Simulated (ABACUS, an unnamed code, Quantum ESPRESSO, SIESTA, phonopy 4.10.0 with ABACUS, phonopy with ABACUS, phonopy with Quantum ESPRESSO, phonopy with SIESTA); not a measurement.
# SrLiCl3 (Pm-3m): zone-centre modes from displaced atoms, part 2 of 3

Is this structure of SrLiCl3 (Pm-3m) stable at the zone centre, and do the programs agree?

Quantum ESPRESSO 7.5; DFT LDA, scalar-relativistic, plane waves, PseudoDojo norm-conserving pseudopotentials (first level; the others are named where they enter).

So far, highest optical zone-centre mode (no LO-TO term) (cm⁻¹): step 5 (force constants by phonopy, Quantum ESPRESSO LDA (own cell)) 280.

The structure was built from a prototype and need not be the compound's stable phase.

### Step 6. Forces on displaced atoms, ABACUS LDA

Plane waves with PseudoDojo NC potentials: the basis doesn't move with the atoms and converges with the cutoff.

This step: DFT LDA, scalar-relativistic, plane waves, PseudoDojo norm-conserving pseudopotentials (ABACUS 3.10.1).

forces.py

```python
import os
import numpy as np
from ase.io import read, write
import re
import subprocess
from ase.calculators.calculator import Calculator, all_changes
from ase.data import atomic_masses, atomic_numbers
from ase.units import Bohr, GPa
from glob import glob

INPUT = """INPUT_PARAMETERS
calculation scf
basis_type pw
dft_functional lda
ecutwfc 66.0
pseudo_dir ../pseudo
smearing_method gauss
smearing_sigma 0.002
scf_thr 1e-10
scf_nmax 200
mixing_type broyden
mixing_beta 0.5
symmetry 1
cal_force 1
cal_stress 0
"""
KPT = "K_POINTS\n0\nGamma\n4 4 4 0 0 0\n"


class Abacus(Calculator):
    implemented_properties = ['energy', 'free_energy', 'forces', 'stress']

    def calculate(self, atoms=None, properties=None, system_changes=all_changes):
        super().calculate(atoms, properties, system_changes)
        a, d = self.atoms, self.directory
        elements = list(dict.fromkeys(a.symbols))
        stru = 'ATOMIC_SPECIES\n' + ''.join(f'{e} {atomic_masses[atomic_numbers[e]]:.4f} {e}.upf\n' for e in elements)
        stru += f'\nLATTICE_CONSTANT\n{1 / Bohr:.10f}\n\nLATTICE_VECTORS\n' + ''.join('%.10f %.10f %.10f\n' % tuple(v) for v in a.cell)
        stru += '\nATOMIC_POSITIONS\nDirect\n'
        for e in elements:
            x = a.get_scaled_positions(wrap=False)[a.symbols == e]
            stru += f'\n{e}\n0.0\n{len(x)}\n' + ''.join('%.10f %.10f %.10f 1 1 1\n' % tuple(v) for v in x)
        os.makedirs(d, exist_ok=True)
        for name, text in (('INPUT', INPUT), ('KPT', KPT), ('STRU', stru)):
            open(f'{d}/{name}', 'w').write(text)
        subprocess.run('abacus > abacus.out', shell=True, cwd=d, check=True)
        log = open(f'{d}/OUT.ABACUS/running_scf.log').read()
        if 'convergence has not been achieved' in log:
            raise RuntimeError('SCF not converged')
        rows = lambda head, n, k: np.array([l.split()[-3:] for l in log.split(head)[-1].split('\n') if len(l.split()) == k and re.search(r'\d\.\d', l)][:n], float)
        self.results['energy'] = self.results['free_energy'] = float(re.findall(r'!FINAL_ETOT_IS\s+(\S+)', log)[-1])
        self.results['forces'] = rows('TOTAL-FORCE (eV/Angstrom)', len(a), 4)
        if 'TOTAL-STRESS' in log:
            self.results['stress'] = -rows('TOTAL-STRESS (KBAR)', 3, 3).flat[[0, 4, 8, 5, 2, 1]] * 0.1 * GPa


def calculator(label):
    return Abacus(directory=label)

forces = []
for name in sorted(glob('POSCAR-*')):
    atoms = read(name, format='vasp')
    atoms.calc = calculator(name.replace('POSCAR', 'disp'))
    forces.append(atoms.get_forces())
    print(name, 'energy', round(atoms.get_potential_energy(), 6), 'eV  largest force', round(float(abs(forces[-1]).max()), 5), 'eV/A', flush=True)
np.save('forces.npy', np.array(forces))
```

POSCAR

```
Li Sr Cl
 1.0000000000000000
     5.4766749000000008    0.0000000000000000    0.0000000000000000
     0.0000000000000000    5.4766749000000008    0.0000000000000000
     0.0000000000000000    0.0000000000000000    5.4766749000000008
 Li  Sr  Cl 
   1   1   3
Direct
  0.0000000000000000  0.0000000000000000  0.0000000000000000
  0.5000000000000000  0.5000000000000000  0.5000000000000000
  0.5000000000000000  0.5000000000000000  0.0000000000000000
  0.5000000000000000  0.0000000000000000  0.5000000000000000
  0.0000000000000000  0.5000000000000000  0.5000000000000000
```

displace.py

```python
import phonopy
from phonopy.interface.calculator import read_crystal_structure, write_supercells_with_displacements

cell, info = read_crystal_structure('POSCAR', interface_mode='vasp')
ph = phonopy.Phonopy(cell, supercell_matrix=[1, 1, 1], primitive_matrix='P')
ph.generate_displacements(distance=0.03)
write_supercells_with_displacements('vasp', ph.supercell, ph.supercells_with_displacements)
ph.save('phonopy_disp.yaml')
print(len(ph.supercells_with_displacements), 'displaced supercells of', len(ph.supercell), 'atoms')
```

Launch:

```
$ python displace.py
$ OMP_NUM_THREADS=2 python forces.py
```

Output:

```text
Info: Local MPI proc number: 1,OpenMP thread number: 2,Total thread number: 2,Local thread limit: 96
POSCAR-001 energy -2473.897548 eV  largest force 0.01983 eV/A
Info: Local MPI proc number: 1,OpenMP thread number: 2,Total thread number: 2,Local thread limit: 96
POSCAR-002 energy -2473.894335 eV  largest force 0.20057 eV/A
Info: Local MPI proc number: 1,OpenMP thread number: 2,Total thread number: 2,Local thread limit: 96
POSCAR-003 energy -2473.895615 eV  largest force 0.16592 eV/A
```

Numbers from this step:

| Quantity | Value |
| --- | --- |
| net force left over, by displaced cell | 0, 0, 0 eV/Å |

The largest force components lie between 0.020 and 0.20 eV/Å.

### Step 7. From forces to phonons, ABACUS LDA

phonons.py

```python
import numpy as np
import phonopy

ph = phonopy.load('phonopy_disp.yaml', produce_fc=False, is_nac=False)
f = np.load('forces.npy')
ph.forces = f - f.mean(axis=1, keepdims=True)
ph.produce_force_constants()
ph.symmetrize_force_constants()
ph.run_qpoints([[0, 0, 0]])
print('THz', np.round(ph.qpoints.frequencies[0], 3))
ph.set_irreps([0, 0, 0], degeneracy_tolerance=0.05)
ph.show_irreps()
```

Launch:

```
$ python phonons.py
```

Output:

```text
THz [-5.258 -5.258 -5.258 -1.779 -1.779 -1.779 -0.    -0.     0.     2.279
  2.279  2.279  8.413  8.413  8.413]

-------------------------------
  Irreducible representations
-------------------------------
q-point: [0. 0. 0.]
Point group: m-3m
Point group at q-point: m-3m

Original rotation matrices:

     1         2         3         4         5         6
 --------  --------  --------  --------  --------  --------
  1  0  0  -1  0  0   0 -1  0   0  1  0  -1  0  0   1  0  0
  0  1  0   0 -1  0   1  0  0  -1  0  0   0 -1  0   0  1  0
  0  0  1   0  0 -1   0  0  1   0  0 -1   0  0  1   0  0 -1

     7         8         9        10        11        12
 --------  --------  --------  --------  --------  --------
  0  1  0   0 -1  0   1  0  0  -1  0  0   0 -1  0   0  1  0
 -1  0  0   1  0  0   0 -1  0   0  1  0  -1  0  0   1  0  0
  0  0  1   0  0 -1   0  0 -1   0  0  1   0  0 -1   0  0  1

    13        14        15        16        17        18
 --------  --------  --------  --------  --------  --------
 -1  0  0   1  0  0   0  1  0   0 -1  0   0  0  1   0  0 -1
  0  1  0   0 -1  0   1  0  0  -1  0  0   1  0  0  -1  0  0
  0  0 -1   0  0  1   0  0 -1   0  0  1   0  1  0   0 -1  0

    19        20        21        22        23        24
 --------  --------  --------  --------  --------  --------
  0  0  1   0  0 -1   0  0  1   0  0 -1   0  0  1   0  0 -1
  0 -1  0   0  1  0  -1  0  0   1  0  0   0  1  0   0 -1  0
  1  0  0  -1  0  0   0 -1  0   0  1  0  -1  0  0   1  0  0

    25        26        27        28        29        30
 --------  --------  --------  --------  --------  --------
  0  0 -1   0  0  1   0  0 -1   0  0  1   0  0 -1   0  0  1
  1  0  0  -1  0  0   0 -1  0   0  1  0  -1  0  0   1  0  0
  0 -1  0   0  1  0  -1  0  0   1  0  0   0  1  0   0 -1  0

    31        32        33        34        35        36
 --------  --------  --------  --------  --------  --------
  0  0 -1   0  0  1   0  1  0   0 -1  0   1  0  0  -1  0  0
[...]
37        38        39        40        41        42
 --------  --------  --------  --------  --------  --------
[...]
43        44        45        46        47        48
 --------  --------  --------  --------  --------  --------
[...]
Transformation matrix:

 1.000  0.000  0.000
 0.000  1.000  0.000
 0.000  0.000  1.000

Rotation matrices after transformation matrix:

     E         i        C4        S4       C4^2       sgh
 --------  --------  --------  --------  --------  --------
[...]
C4        S4       C4^2       sgh       C2        sgd
 --------  --------  --------  --------  --------  --------
[...]
C4^2       sgh       C2        sgd       C3        S6
 --------  --------  --------  --------  --------  --------
[...]
C2        sgd       C3        S6        C4        S4
 --------  --------  --------  --------  --------  --------
[...]
C3        S6        C2        sgd       C3        S6
 --------  --------  --------  --------  --------  --------
[...]
C4        S4        C3        S6        C4        S4
 --------  --------  --------  --------  --------  --------
[...]
0  1  0   0 -1  0   0  0  1   0  0 -1   0  0  1   0  0 -1
  1  0  0  -1  0  0   1  0  0  -1  0  0   0 -1  0   0  1  0

    C3        S6        C2        sgd       C3        S6
 --------  --------  --------  --------  --------  --------
  0 -1  0   0  1  0  -1  0  0   1  0  0   0 -1  0   0  1  0
  0  0  1   0  0 -1   0  0  1   0  0 -1   0  0 -1   0  0  1
 -1  0  0   1  0  0   0  1  0   0 -1  0   1  0  0  -1  0  0

    C2        sgd       C3        S6        C4        S4
 --------  --------  --------  --------  --------  --------
 -1  0  0   1  0  0   0  1  0   0 -1  0   1  0  0  -1  0  0
  0  0 -1   0  0  1   0  0 -1   0  0  1   0  0 -1   0  0  1
  0 -1  0   0  1  0  -1  0  0   1  0  0   0  1  0   0 -1  0

Character table:

  1 (  -5.258): T1u
    ( 3,   0.0) ( 3, 180.0) ( 1,   0.0) ( 1, 180.0) ( 1, 180.0) ( 1,   0.0)
    ( 1,   0.0) ( 1, 180.0) ( 1, 180.0) ( 1,   0.0) ( 1, 180.0) ( 1,   0.0)
    ( 1, 180.0) ( 1,   0.0) ( 1, 180.0) ( 1,   0.0) ( 0,   0.0) ( 0,   0.0)
    ( 1, 180.0) ( 1,   0.0) ( 0,   0.0) ( 0,   0.0) ( 1,   0.0) ( 1, 180.0)
    ( 0,   0.0) ( 0,   0.0) ( 1, 180.0) ( 1,   0.0) ( 0,   0.0) ( 0,   0.0)
    ( 1,   0.0) ( 1, 180.0) ( 0,   0.0) ( 0,   0.0) ( 1,   0.0) ( 1, 180.0)
    ( 0,   0.0) ( 0,   0.0) ( 1, 180.0) ( 1,   0.0) ( 0,   0.0) ( 0,   0.0)
    ( 1, 180.0) ( 1,   0.0) ( 0,   0.0) ( 0,   0.0) ( 1,   0.0) ( 1, 180.0)

  4 (  -1.779): T2u
    ( 3,   0.0) ( 3, 180.0) ( 1, 180.0) ( 1,   0.0) ( 1, 180.0) ( 1,   0.0)
    ( 1, 180.0) ( 1,   0.0) ( 1, 180.0) ( 1,   0.0) ( 1,   0.0) ( 1, 180.0)
    ( 1, 180.0) ( 1,   0.0) ( 1,   0.0) ( 1, 180.0) ( 0,   0.0) ( 0,   0.0)
    ( 1,   0.0) ( 1, 180.0) ( 0,   0.0) ( 0,   0.0) ( 1, 180.0) ( 1,   0.0)
    ( 0,   0.0) ( 0,   0.0) ( 1,   0.0) ( 1, 180.0) ( 0,   0.0) ( 0,   0.0)
    ( 1, 180.0) ( 1,   0.0) ( 0,   0.0) ( 0,   0.0) ( 1, 180.0) ( 1,   0.0)
    ( 0,   0.0) ( 0,   0.0) ( 1,   0.0) ( 1, 180.0) ( 0,   0.0) ( 0,   0.0)
    ( 1,   0.0) ( 1, 180.0) ( 0,   0.0) ( 0,   0.0) ( 1, 180.0) ( 1,   0.0)

  7 (   0.000): T1u
[...]
10 (   2.279): T1u
[...]
13 (   8.413): T1u
    ( 3,   0.0) ( 3, 180.0) ( 1,   0.0) ( 1, 180.0) ( 1, 180.0) ( 1,   0.0)
    ( 1,   0.0) ( 1, 180.0) ( 1, 180.0) ( 1,   0.0) ( 1, 180.0) ( 1,   0.0)
    ( 1, 180.0) ( 1,   0.0) ( 1, 180.0) ( 1,   0.0) ( 0,   0.0) ( 0,   0.0)
    ( 1, 180.0) ( 1,   0.0) ( 0,   0.0) ( 0,   0.0) ( 1,   0.0) ( 1, 180.0)
    ( 0,   0.0) ( 0,   0.0) ( 1, 180.0) ( 1,   0.0) ( 0,   0.0) ( 0,   0.0)
    ( 1,   0.0) ( 1, 180.0) ( 0,   0.0) ( 0,   0.0) ( 1,   0.0) ( 1, 180.0)
    ( 0,   0.0) ( 0,   0.0) ( 1, 180.0) ( 1,   0.0) ( 0,   0.0) ( 0,   0.0)
    ( 1, 180.0) ( 1,   0.0) ( 0,   0.0) ( 0,   0.0) ( 1,   0.0) ( 1, 180.0)
```

Worked out from the results:

| Property | Result |
| --- | --- |
| highest optical zone-centre mode (no LO-TO term) | 280.6 cm⁻¹ |
| lowest optical zone-centre mode | -175.4 cm⁻¹ |

No LO-TO term; unit eigenvectors of the mass-weighted matrix. Modes at Γ, with each element's share of the kinetic energy (negative means imaginary):

| mode | frequency (cm⁻¹) | symmetry | Li % | Sr % | Cl % |
| --- | --- | --- | --- | --- | --- |
| 1 | -175.4 | T1u | 86 | 0 | 13 |
| 2 | -175.4 | T1u | 86 | 0 | 13 |
| 3 | -175.4 | T1u | 86 | 0 | 13 |
| 4 | -59.3 | T2u | 0 | 0 | 100 |
| 5 | -59.3 | T2u | 0 | 0 | 100 |
| 6 | -59.3 | T2u | 0 | 0 | 100 |
| 7 | 0.0 | T1u | 3 | 44 | 53 |
| 8 | 0.0 | T1u | 3 | 44 | 53 |
| 9 | 0.0 | T1u | 3 | 44 | 53 |
| 10 | 76.0 | T1u | 10 | 32 | 57 |
| 11 | 76.0 | T1u | 10 | 32 | 57 |
| 12 | 76.0 | T1u | 10 | 32 | 57 |
| 13 | 280.6 | T1u | 0 | 24 | 76 |
| 14 | 280.6 | T1u | 0 | 24 | 76 |
| 15 | 280.6 | T1u | 0 | 24 | 76 |

The highest optical mode goes from 280.2 cm⁻¹ in the first level to 280.6 cm⁻¹ in the same cell.

### Step 8. The two compared: Quantum ESPRESSO LDA PseudoDojo 66 (own cell) and ABACUS LDA PseudoDojo 66

Modes are matched by rank at each shared wavevector, so modes of unlike symmetry can be paired where their order differs.

Worked out from the results:

- root-mean-square difference: 0.31 cm⁻¹
- largest difference: 0.45 cm⁻¹

Mode numbers are those of the first run; the acoustic modes at Γ are left out. Frequencies side by side, by row:

| q (reciprocal lattice) | mode | Quantum ESPRESSO LDA PseudoDojo 66 (own cell) (cm⁻¹) | ABACUS LDA PseudoDojo 66 (cm⁻¹) |
| --- | --- | --- | --- |
| 0 0 0 | 1 | -175.8 | -175.4 |
| 0 0 0 | 2 | -175.8 | -175.4 |
| 0 0 0 | 3 | -175.8 | -175.4 |
| 0 0 0 | 4 | -59.19 | -59.33 |
| 0 0 0 | 5 | -59.19 | -59.33 |
| 0 0 0 | 6 | -59.19 | -59.33 |
| 0 0 0 | 10 | 76.17 | 76.03 |
| 0 0 0 | 11 | 76.17 | 76.03 |
| 0 0 0 | 12 | 76.17 | 76.03 |
| 0 0 0 | 13 | 280.2 | 280.6 |
| 0 0 0 | 14 | 280.2 | 280.6 |
| 0 0 0 | 15 | 280.2 | 280.6 |

The largest difference on the solved modes is 0.45 cm⁻¹, 0.16 % of the first level's highest frequency.

### Step 9. Forces on displaced atoms, SIESTA LDA DZP

Strictly confined atomic orbitals (DZP) keep the basis small; forces then carry an error of the basis and a ripple from the real-space grid.

This step: DFT LDA, numerical atomic orbitals (DZP), PseudoDojo norm-conserving pseudopotentials converted to PSML (SIESTA 5.4.2).

forces.py

```python
import os
import numpy as np
from ase.io import read, write
from ase.units import Rydberg
from ase.calculators.siesta import Siesta
from ase.calculators.siesta.parameters import Species
from glob import glob

def calculator(label):
    return Siesta(label='siesta', directory=label, command='mpirun -n 2 siesta < PREFIX.fdf > PREFIX.out', xc='PW92', basis_set='DZP',
                  energy_shift=0.01 * Rydberg, mesh_cutoff=800 * Rydberg, spin='non-polarized', pseudo_path=os.path.abspath('pseudo'), symlink_pseudos=True,
                  species=[Species(symbol=e, basis_set='DZP', pseudopotential=e + '.psml') for e in ['Li', 'Sr', 'Cl']],
                  fdf_arguments={'kgrid.MonkhorstPack': ['4 0 0 0.0', '0 4 0 0.0', '0 0 4 0.0'], 'SCF.DM.Tolerance': 1e-6, 'MaxSCFIterations': 200, 'SCF.MustConverge': True,
                                 'ElectronicTemperature': '0.01 eV', 'SCF.Mixer.Weight': 0.2, 'SCF.Mixer.History': 8, 'Diag.ParallelOverK': True, 'PAO.Polarization.NonPerturbative': True,
                                 'Grid.CellSampling': ['0.5 0.5 0.0', '0.5 0.0 0.5', '0.0 0.5 0.5']})

forces = []
for name in sorted(glob('POSCAR-*')):
    atoms = read(name, format='vasp')
    atoms.calc = calculator(name.replace('POSCAR', 'disp'))
    forces.append(atoms.get_forces())
    print(name, 'energy', round(atoms.get_potential_energy(), 6), 'eV  largest force', round(float(abs(forces[-1]).max()), 5), 'eV/A', flush=True)
np.save('forces.npy', np.array(forces))
```

POSCAR is that of step 6.

displace.py is that of step 6.

Launch:

```
$ python displace.py
$ python forces.py
```

Output:

```text
POSCAR-001 energy -2470.035446 eV  largest force 0.02063 eV/A
POSCAR-002 energy -2470.030515 eV  largest force 0.3132 eV/A
POSCAR-003 energy -2470.032701 eV  largest force 0.24379 eV/A
```

Numbers from this step:

```
net force left over, by displaced cell : 1.00e-5, 4.00e-5, 2.10e-4 eV/Å
```

The largest force components lie between 0.021 and 0.31 eV/Å.

(Continued in part 3 of 3.)

[Host names and launcher messages were left out of these logs when they were recorded.]

[Logs are printed without paths, hosts, clocks, repeated set-up lines and the standing remarks that a program may print on its own settings, such as how far it seeks lower states.]

[Hosts, paths, dates, database ids (printed as entryN), source tags and the programs' standing remarks are cut or masked in the printed files.]
